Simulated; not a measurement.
# 1T-ZrS2 bilayer (AB) in a perpendicular field, part 4 of 4

Aim: how the 1T-ZrS2 bilayer (AB) screens a field along its normal, and what the field does to its bands. A positive field points along +c.

Plane-wave DFT, PBEsol-D3(BJ), built-in PAW (set soft_1); PAW set soft_1 (the session's first sound run).

So far. Step 14 (Response at this level): The induced dipole is that of a conductor 9.70 Å thick. Step 15 (Same geometry, cutoff 420 eV, functional PBE): The dipole is 0.0596 e·Å.

**16. Same geometry, cutoff 420 eV, functional PBE (run 2)**

Level of this step: plane-wave DFT, PBE, built-in PAW (set soft_1); PAW set soft_1.

The same run in the opposite field.

Input file input.yaml:

```yaml
crystal:
  lattice:
    - [3.5984377351, 0.0, 0.0]
    - [-1.7992188675, 3.1163384925, 0.0]
    - [0.0, 0.0, 26.6261739921]
  atoms:
    - { symbol: S, position: [0.6666666667, 0.3333333333, 0.3380132648] }
    - { symbol: Zr, position: [0.0, 0.0, 0.3928421479] }
    - { symbol: S, position: [0.3333333333, 0.6666666667, 0.447533983] }
    - { symbol: S, position: [0.0, 0.0, 0.552466017] }
    - { symbol: Zr, position: [0.3333333333, 0.6666666667, 0.6071578521] }
    - { symbol: S, position: [0.6666666667, 0.3333333333, 0.6619867352] }
kpoints:
  mp_grid: { grid: [6, 6, 1] }
hamiltonian:
  xc: pbe
  pseudopotentials: { kind: paw, paw: { folder: soft_1 } }
scf:
  occupations: { method: fermi_dirac, width: 0.05 }
  convergence: { dr2_threshold: 1.0e-09 }
efield:
  axis: 3
  dipole_correction: true
  ramp_position: 0.9531
  ramp_width: 0.0939
  amplitude: -0.1
output:
  write_potential: true
  write_density: true
  volumetric_format: npy
```

Command:

```bash
> dft run input.yaml --threads 4 --pin off --max-ram 6144MiB --backend cpu --events-out ev --progress --plain --runs-dir out
```

Numbers of over 12 decimals in the logs are rounded to 6 here.

Output:

```text
[...]
Crystal: 6 atoms, lattice volume = 298.585 Å³
Basis set: ecut = 420 eV, 5777 PW (Γ)
Bands: 30, of which v1, the nominal top of the filled ones, is band 24 counted from 1 (23 counted from 0)
Symmetry: 6 space group operations
k-points: 7 of 36 (time reversal used)
[...]
k-point 0: bands = [... 20 lower, -0.3574, -0.3574, -0.2136, -0.2136, 1.3543, 1.3543, 1.4425, 1.4425, ... 2 higher]
  k-point 1: bands = [... 20 lower, -1.0060, -0.9664, -0.8077, -0.4613, 1.2927, 1.4726, 2.1197, 2.2320, ... 2 higher]
  k-point 2: bands = [... 20 lower, -1.3540, -1.2760, -1.1702, -1.0723, 0.7689, 1.1195, 2.9206, 3.0316, ... 2 higher]
  k-point 6: bands = [... 20 lower, -2.2719, -2.1602, -1.6785, -1.6459, 2.1797, 2.2620, 2.8007, 2.9042, ... 2 higher]
[key lines of the parts left out:]
SCF converged after 15 iterations
Free energy (F): -11985.122565 eV
Fermi energy:    0.156151 eV
Dipole field:    D = -0.036138 V/Å  (p = -0.059632 e·Å, saw-weighted, corrected)
```

Elapsed: 2.9 s, on 4 threads of Arm Neoverse V1, shared host; peak memory 0.51 GiB.

The dipole is -0.0596 e·Å.

**17. Response at this level**

This step: plane-wave DFT, PBE, built-in PAW (set soft_1); response to a field along the normal, atoms held; PAW set soft_1.

The induced dipole is that of a conductor 9.62 Å thick.

**18. Same geometry, cutoff 500 eV, functional r2SCAN**

This step: plane-wave DFT, r2SCAN, built-in PAW (set soft_1); PAW set soft_1.

The geometry is kept and the functional is r2SCAN; other changes against the main runs: SCF threshold 1.0e-10 → 1.0e-09 eV, cutoff 420 → 500, k-mesh 18×18×1 → 6×6×1 and no dispersion term, which doesn't act on the electrons.

Changes to input.yaml since step 16:

```diff
@@ -15,3 +15,3 @@
 hamiltonian:
-  xc: pbe
+  xc: r2scan
   pseudopotentials: { kind: paw, paw: { folder: soft_1 } }
@@ -25,3 +25,3 @@
   ramp_width: 0.0939
-  amplitude: -0.1
+  amplitude: 0.1
 output:
```

Output:

```text
[...]
Crystal: 6 atoms, lattice volume = 298.585 Å³
Basis set: ecut = 500 eV, 7669 PW (Γ), exchange–correlation on 108×108×800 points (64 copies of the dense FFT grid, shifted against one another)
Bands: 30, of which v1, the nominal top of the filled ones, is band 24 counted from 1 (23 counted from 0)
Symmetry: 6 space group operations
k-points: 7 of 36 (time reversal used)
[...]
k-point 0: bands = [... 20 lower, -0.6406, -0.6406, -0.4886, -0.4886, 1.3992, 1.3992, 1.4965, 1.4965, ... 2 higher]
  k-point 1: bands = [... 20 lower, -1.2867, -1.2397, -1.0708, -0.7202, 1.3515, 1.5367, 2.1762, 2.2949, ... 2 higher]
  k-point 2: bands = [... 20 lower, -1.6571, -1.5564, -1.4630, -1.3549, 0.8209, 1.1782, 3.0156, 3.1350, ... 2 higher]
  k-point 6: bands = [... 20 lower, -2.6055, -2.4818, -1.9849, -1.9487, 2.2720, 2.3634, 2.9032, 3.0047, ... 2 higher]
[key lines of the parts left out:]
SCF converged after 15 iterations
Free energy (F): -12023.880758 eV
Fermi energy:    0.036805 eV
Dipole field:    D = 0.035550 V/Å  (p = 0.058660 e·Å, saw-weighted, corrected)
```

Run time: 8 s. Hardware: 4 threads; peak memory 1 GiB.

The dipole is 0.0587 e·Å.

**19. Same geometry, cutoff 500 eV, functional r2SCAN (run 2)**

The same run in the opposite field.

Changes to input.yaml since step 18:

```diff
@@ -25,3 +25,3 @@
   ramp_width: 0.0939
-  amplitude: 0.1
+  amplitude: -0.1
 output:
```

Output:

```text
[...]
Crystal: 6 atoms, lattice volume = 298.585 Å³
Basis set: ecut = 500 eV, 7669 PW (Γ), exchange–correlation on 108×108×800 points (64 copies of the dense FFT grid, shifted against one another)
Bands: 30, of which v1, the nominal top of the filled ones, is band 24 counted from 1 (23 counted from 0)
Symmetry: 6 space group operations
k-points: 7 of 36 (time reversal used)
[...]
k-point 0: bands = [... 20 lower, -0.6404, -0.6404, -0.4884, -0.4884, 1.3993, 1.3993, 1.4966, 1.4966, ... 2 higher]
  k-point 1: bands = [... 20 lower, -1.2865, -1.2396, -1.0707, -0.7200, 1.3517, 1.5369, 2.1764, 2.2951, ... 2 higher]
  k-point 2: bands = [... 20 lower, -1.6570, -1.5563, -1.4628, -1.3547, 0.8211, 1.1784, 3.0158, 3.1352, ... 2 higher]
  k-point 6: bands = [... 20 lower, -2.6053, -2.4817, -1.9847, -1.9485, 2.2722, 2.3636, 2.9034, 3.0049, ... 2 higher]
[key lines of the parts left out:]
SCF converged after 15 iterations
Free energy (F): -12023.880758 eV
Fermi energy:    0.036978 eV
Dipole field:    D = -0.035544 V/Å  (p = -0.058651 e·Å, saw-weighted, corrected)
```

The job ended after 7.9 s (4 threads; peak memory 1 GiB).

The dipole is -0.0587 e·Å.

**20. Response at this level**

This step: plane-wave DFT, r2SCAN, built-in PAW (set soft_1); response to a field along the normal, atoms held; PAW set soft_1.

The induced dipole is that of a conductor 9.46 Å thick.

**21. Same geometry, cutoff 420 eV, functional HSE06**

This step: plane-wave DFT, HSE06, built-in PAW (set soft_1); PAW set soft_1.

The geometry is kept and the functional is HSE06; other changes against the main runs: SCF threshold 1.0e-10 → 1.0e-09 eV, k-mesh 18×18×1 → 6×6×1 and no dispersion term, which doesn't act on the electrons.

Changes to input.yaml since step 19:

```diff
@@ -15,3 +15,3 @@
 hamiltonian:
-  xc: r2scan
+  xc: hse06
   pseudopotentials: { kind: paw, paw: { folder: soft_1 } }
@@ -25,3 +25,3 @@
   ramp_width: 0.0939
-  amplitude: -0.1
+  amplitude: 0.1
 output:
```

Output:

```text
[...]
Crystal: 6 atoms, lattice volume = 298.585 Å³
Basis set: ecut = 420 eV, 5777 PW (Γ)
Bands: 30, of which v1, the nominal top of the filled ones, is band 24 counted from 1 (23 counted from 0)
Symmetry: 6 space group operations
k-points: 7 of 36 (time reversal used)
[...]
k-point 0: bands = [... 20 lower, -0.9525, -0.9525, -0.7904, -0.7904, 1.6617, 1.6617, 1.7664]
  k-point 1: bands = [... 20 lower, -1.6588, -1.5864, -1.4055, -1.0585, 1.5699, 1.7656, 2.4821]
  k-point 2: bands = [... 20 lower, -2.0668, -1.9588, -1.8610, -1.7521, 0.9845, 1.3709, 3.3947]
  k-point 6: bands = [... 20 lower, -3.0868, -2.9534, -2.4611, -2.4265, 2.5722, 2.6694, 3.2509]
  guard bands above this table: 3 of the run's 30 bands. The solve was not asked for them (output.publish_guard_bands: true or output.eigenvalues: true publishes all)
[key lines of the parts left out:]
Free energy (F): -11992.481994 eV
Fermi energy:    -0.040919 eV
Dipole field:    D = 0.035224 V/Å  (p = 0.058122 e·Å, saw-weighted, corrected)
```

It took 38 s on 4 threads; peak memory 3.5 GiB; 2.3 min of CPU time.

The dipole is 0.0581 e·Å.

**22. Same geometry, cutoff 420 eV, functional HSE06 (run 2)**

The same run in the opposite field.

Changes to input.yaml since step 21:

```diff
@@ -25,3 +25,3 @@
   ramp_width: 0.0939
-  amplitude: 0.1
+  amplitude: -0.1
 output:
```

Output:

```text
[...]
Crystal: 6 atoms, lattice volume = 298.585 Å³
Basis set: ecut = 420 eV, 5777 PW (Γ)
Bands: 30, of which v1, the nominal top of the filled ones, is band 24 counted from 1 (23 counted from 0)
Symmetry: 6 space group operations
k-points: 7 of 36 (time reversal used)
[...]
--- Band table (eV; the first three rows and the last of 7) ---
  k-point 0: bands = [... 20 lower, -0.9523, -0.9523, -0.7902, -0.7902, 1.6619, 1.6619, 1.7665]
  k-point 1: bands = [... 20 lower, -1.6586, -1.5862, -1.4053, -1.0583, 1.5701, 1.7658, 2.4822]
  k-point 2: bands = [... 20 lower, -2.0666, -1.9586, -1.8609, -1.7519, 0.9847, 1.3711, 3.3949]
  k-point 6: bands = [... 20 lower, -3.0866, -2.9533, -2.4610, -2.4263, 2.5723, 2.6696, 3.2511]
[...]
[key lines of the parts left out:]
Free energy (F): -11992.481994 eV
Fermi energy:    -0.040749 eV
Dipole field:    D = -0.035220 V/Å  (p = -0.058116 e·Å, saw-weighted, corrected)
```

It took 39 s on 4 threads; peak memory 3.5 GiB.

The dipole is -0.0581 e·Å.

**23. The series together**

Times are for 4 threads of Arm Neoverse V1, shared host. The runs compared:

| no. | functional | field | dipole along the normal (e·Å) | time | memory (GiB) |
| --- | --- | --- | --- | --- | --- |
| 1 | lda | 0.1 V/Å | 0.06014 | 2.6 s | 0.49 |
| 2 | lda | -0.1 V/Å | -0.06014 | 2.7 s | 0.49 |
| 3 | pbe | 0.1 V/Å | 0.05962 | 2.9 s | 0.51 |
| 4 | pbe | -0.1 V/Å | -0.05963 | 2.9 s | 0.51 |
| 5 | r2scan | 0.1 V/Å | 0.05866 | 8 s | 1.00 |
| 6 | r2scan | -0.1 V/Å | -0.05865 | 7.9 s | 1.00 |
| 7 | hse06 | 0.1 V/Å | 0.05812 | 38 s | 3.5 |
| 8 | hse06 | -0.1 V/Å | -0.05812 | 39 s | 3.5 |

**24. Response at this level**

This step: plane-wave DFT, HSE06, built-in PAW (set soft_1); response to a field along the normal, atoms held; PAW set soft_1.

The induced dipole is that of a conductor 9.38 Å thick.

**25. Varying the input**

This step: plane-wave DFT, PBEsol-D3(BJ), built-in PAW (set soft_1).

A run with a changed input: it repeats the earlier run at 0.1 V/Å with basis.ecutwfc to 350 eV.

input.yaml, the sections that differ from step 22:

```yaml
kpoints:
  mp_grid: { grid: [18, 18, 1] }
  band_path:
    path: [[0, 0, 0], [0.5, 0, 0], [0.33333333, 0.33333333, 0], [0, 0, 0]]
    npoints: 16
hamiltonian:
  xc: pbesol
  dispersion: d3bj
  pseudopotentials: { kind: paw, paw: { folder: soft_1 }, xc_functional: pbe }
scf:
  occupations: { method: fermi_dirac, width: 0.05 }
  convergence: { dr2_threshold: 1.0e-10 }
efield:
  axis: 3
  dipole_correction: true
  ramp_position: 0.9531
  ramp_width: 0.0939
  amplitude: 0.1
basis:
  ecutwfc: "350 eV"
# crystal, output: as in step 22
```

Output:

```text
Warning: basis.ecutwfc = 350 eV is below the records' recommended 420 eV, and the density's cutoff is lower with it unless basis.ecutrho_ratio is high enough to keep the records' density cutoff: compare with a run at a higher cutoff
[...]
Crystal: 6 atoms, lattice volume = 298.585 Å³
Basis set: ecut = 350 eV, 4497 PW (Γ)
Bands: 30, of which v1, the nominal top of the filled ones, is band 24 counted from 1 (23 counted from 0)
Symmetry: 6 space group operations
k-points: 37 of 324 (time reversal used)
[...]
SCF iter   1: F=—  HF=-11809.356952 eV  |F-HF|=—  |Δ(HF+E_count)|=         —  Δρ=3.22e-2  dr2=4.69e0  ethr=3.10e-3  p=0.066 e·Å  D=4.03e-2 V/Å  ΔV_dip=-1.07 eV  dr2_dipole=6.13e-4  V_vac-E_F(+/−)=8.01/6.74 eV  ⟨swp⟩=9.2  Hψ=6459  notcnv=0
[...]
SCF iter  16: F=-11807.843107 eV  HF=-11807.843107 eV  |F-HF|=7.28e-12  |Δ(HF+E_count)|=  9.09e-12  Δρ=6.12e-8  dr2=2.58e-11  ethr=1.00e-12  p=0.060 e·Å  D=3.62e-2 V/Å  ΔV_dip=-0.96 eV  dr2_dipole=1.14e-14  V_vac-E_F(+/−)=6.61/5.23 eV  ⟨swp⟩=7.9  Hψ=3255  notcnv=0
SCF 1 converged in 16 iterations: F = -11807.843107 eV  dr2 = 2.58e-11
[...]
SCF converged after 16 iterations
Free energy (F): -11807.843107 eV
[...]
Internal energy: -11807.843078 eV  (E = F + TS)
E sigma→0 (E₀):  -11807.843092 eV
Entropy (-TS):   -0.000029 eV (-0.005 meV/atom)
Fermi energy:    0.077381 eV
Dipole field:    D = 0.036240 V/Å  (p = 0.059799 e·Å, saw-weighted, corrected)
Work function:   not extracted (applied field tilts the vacuum); planar V_es + V_field profile in the machine report
[...]
--- Band table (eV; the first three rows and the last of 37) ---
  k-point 0: bands = [... 20 lower, -0.3869, -0.3869, -0.2432, -0.2432, 1.2741, 1.2741, 1.3603, 1.3603, ... 2 higher]
  k-point 1: bands = [... 20 lower, -0.5564, -0.4995, -0.4839, -0.3518, 1.3192, 1.4023, 1.4130, 1.4964, ... 2 higher]
  k-point 2: bands = [... 20 lower, -1.0452, -0.7476, -0.5938, -0.5014, 1.3198, 1.4443, 1.7035, 1.8075, ... 2 higher]
  k-point 36: bands = [... 20 lower, -2.3186, -2.2091, -1.7235, -1.6935, 2.0970, 2.1770, 2.7251, 2.8373, ... 2 higher]
```

Wall time 15 s (4 threads); peak memory 0.59 GiB; 59 s of CPU time.

| quantity | this run | earlier run | difference |
| --- | --- | --- | --- |
| dipole along the normal (e·Å) | 0.05980 | 0.05981 | -6.6e-6 |
| gap along the path (eV) | 0.6874 | 0.6866 | 7.9e-4 |
| smallest direct gap along the path (eV) | 1.517 | 1.517 | 6.6e-4 |

Nothing in the table moves by 0.01 in its unit (for the dipole 0.5 % and 5e-5 e·Å). The run took 16 SCF cycles against 17.

The change did no harm here.

**26. The same run with other settings: scf.n_extra_bands = 2**

Another changed input: it repeats the earlier run at 0.1 V/Å with scf.n_extra_bands to 2.

Changes to input.yaml since step 25:

```diff
@@ -24,2 +24,3 @@
   convergence: { dr2_threshold: 1.0e-10 }
+  n_extra_bands: 2
 efield:
@@ -34,3 +35 @@
   volumetric_format: npy
-basis:
-  ecutwfc: "350 eV"
```

Output:

```text
[...]
Crystal: 6 atoms, lattice volume = 298.585 Å³
Basis set: ecut = 420 eV, 5777 PW (Γ)
Bands: 26, of which v1, the nominal top of the filled ones, is band 24 counted from 1 (23 counted from 0)
Symmetry: 6 space group operations
k-points: 37 of 324 (time reversal used)
[...]
SCF iter   1: F=—  HF=-11809.367371 eV  |F-HF|=—  |Δ(HF+E_count)|=         —  Δρ=3.21e-2  dr2=4.68e0  ethr=3.10e-3  p=0.066 e·Å  D=4.03e-2 V/Å  ΔV_dip=-1.07 eV  dr2_dipole=5.85e-4  V_vac-E_F(+/−)=8.01/6.74 eV  ⟨swp⟩=8.1  Hψ=5636  notcnv=0
[...]
SCF iter  18: F=-11807.854643 eV  HF=-11807.854643 eV  |F-HF|=2.73e-11  |Δ(HF+E_count)|=  1.64e-11  Δρ=4.81e-8  dr2=6.81e-12  ethr=1.00e-12  p=0.060 e·Å  D=3.62e-2 V/Å  ΔV_dip=-0.96 eV  dr2_dipole=4.37e-13  V_vac-E_F(+/−)=6.61/5.23 eV  ⟨swp⟩=3.4  Hψ=1990  notcnv=0
SCF 1 converged in 18 iterations: F = -11807.854643 eV  dr2 = 6.81e-12
[...]
SCF converged after 18 iterations
Free energy (F): -11807.854643 eV
[...]
Internal energy: -11807.854614 eV  (E = F + TS)
E sigma→0 (E₀):  -11807.854628 eV
Entropy (-TS):   -0.000029 eV (-0.005 meV/atom)
Fermi energy:    0.077558 eV
Dipole field:    D = 0.036242 V/Å  (p = 0.059802 e·Å, saw-weighted, corrected)
Work function:   not extracted (applied field tilts the vacuum); planar V_es + V_field profile in the machine report
[...]
--- Band table (eV; the first three rows and the last of 37) ---
  k-point 0: bands = [... 20 lower, -0.3863, -0.3863, -0.2426, -0.2426, 1.2740, 1.2740]
  k-point 1: bands = [... 20 lower, -0.5558, -0.4990, -0.4833, -0.3512, 1.3192, 1.4024]
  k-point 2: bands = [... 20 lower, -1.0448, -0.7471, -0.5932, -0.5009, 1.3197, 1.4442]
  k-point 36: bands = [... 20 lower, -2.3182, -2.2088, -1.7232, -1.6931, 2.0969, 2.1769]
```

The job ended after 17 s (4 threads; peak memory 0.66 GiB; 68 s of CPU time).

This step gave:

```yaml
dipole_along_the_normal: 0.05980 e·Å
gap_along_the_path: 0.6866 eV
smallest_direct_gap_along_the_path: 1.517 eV
gap_the_smaller_of_path_and_mesh: 0.6866 eV
```

Electronic bands along the path, in eV, zero at the Fermi level of the run, which the smearing sets inside the gap:

| point | band 21 | band 22 | band 23 | band 24 | band 25 | band 26 |
| --- | --- | --- | --- | --- | --- | --- |
| Γ | -0.46 | -0.46 | -0.32 | -0.32 | 1.20 | 1.20 |
| halfway | -1.38 | -1.21 | -1.01 | -0.85 | 0.84 | 1.13 |
| M | -1.75 | -1.52 | -1.45 | -1.23 | 0.37 | 0.77 |
| halfway | -2.20 | -2.14 | -1.94 | -1.46 | 1.18 | 1.52 |
| K | -2.40 | -2.29 | -1.80 | -1.77 | 2.02 | 2.10 |
| halfway | -2.13 | -1.93 | -1.01 | -0.89 | 1.54 | 1.66 |
| Γ | -0.46 | -0.46 | -0.32 | -0.32 | 1.20 | 1.20 |

| quantity | this run | earlier run | difference |
| --- | --- | --- | --- |
| dipole along the normal (e·Å) | 0.05980 | 0.05981 | -3.4e-6 |
| gap along the path (eV) | 0.6866 | 0.6866 | 0 |
| smallest direct gap along the path (eV) | 1.517 | 1.517 | 0 |

Nothing in the table moves by 0.01 in its unit (for the dipole 0.5 % and 5e-5 e·Å). The run took 18 SCF cycles against 17.

On this path the gap is indirect, 0.69 eV, with the valence top at Γ and the conduction bottom at M. The least direct gap is 1.52 eV.

**27. Outcome**

```
gap without field                             : 0.705 eV
ionisation energy, upper face                 : 6.28 eV
electron affinity, upper face                 : 5.58 eV
equivalent conductor thickness, atoms held    : 9.65 Å
equivalent conductor thickness, atoms relaxed : 9.92 Å
equivalent conductor thickness, LDA           : 9.70 Å
equivalent conductor thickness, PBE           : 9.62 Å
equivalent conductor thickness, r2SCAN        : 9.46 Å
equivalent conductor thickness, HSE06         : 9.38 Å
```

The induced dipole equals that of a perfect conductor 9.65 Å thick, while the outer atoms lie 8.63 Å apart; an out-of-plane ε follows only once a thickness t is chosen, by 1 − 1/ε = 9.65 Å / t. The gap goes from 0.70 eV to 0.46 eV at 0.5 V/Å. Letting the atoms follow the field adds 0.27 Å to the equivalent conductor thickness: the ionic part of the response. Across the functionals the thickness runs from 9.38 to 9.70 Å; those runs use a coarser k-mesh, so they are to be compared with each other. With the field reversed the gap is 0.59 eV at -0.3 V/Å. Semilocal functionals give gaps that are too small, and excitons are not included. Spin-orbit coupling is left out. With this functional, D3(BJ) tends to leave the relaxed cell short of measured lattice constants, by some per cent.

[Logs are printed without paths, hosts, clocks, repeated set-up lines and the standing remarks that a program may print on its own settings, such as how far it seeks lower states.]

[Hosts, paths, dates, database ids (printed as entryN), source tags and the programs' standing remarks are cut or masked in the printed files.]

[Maps of the electrostatic potential energy from the program leave out the sawtooth potential of an applied field or a dipole correction, so their vacuum need not be flat; planar profiles and work functions include it.]
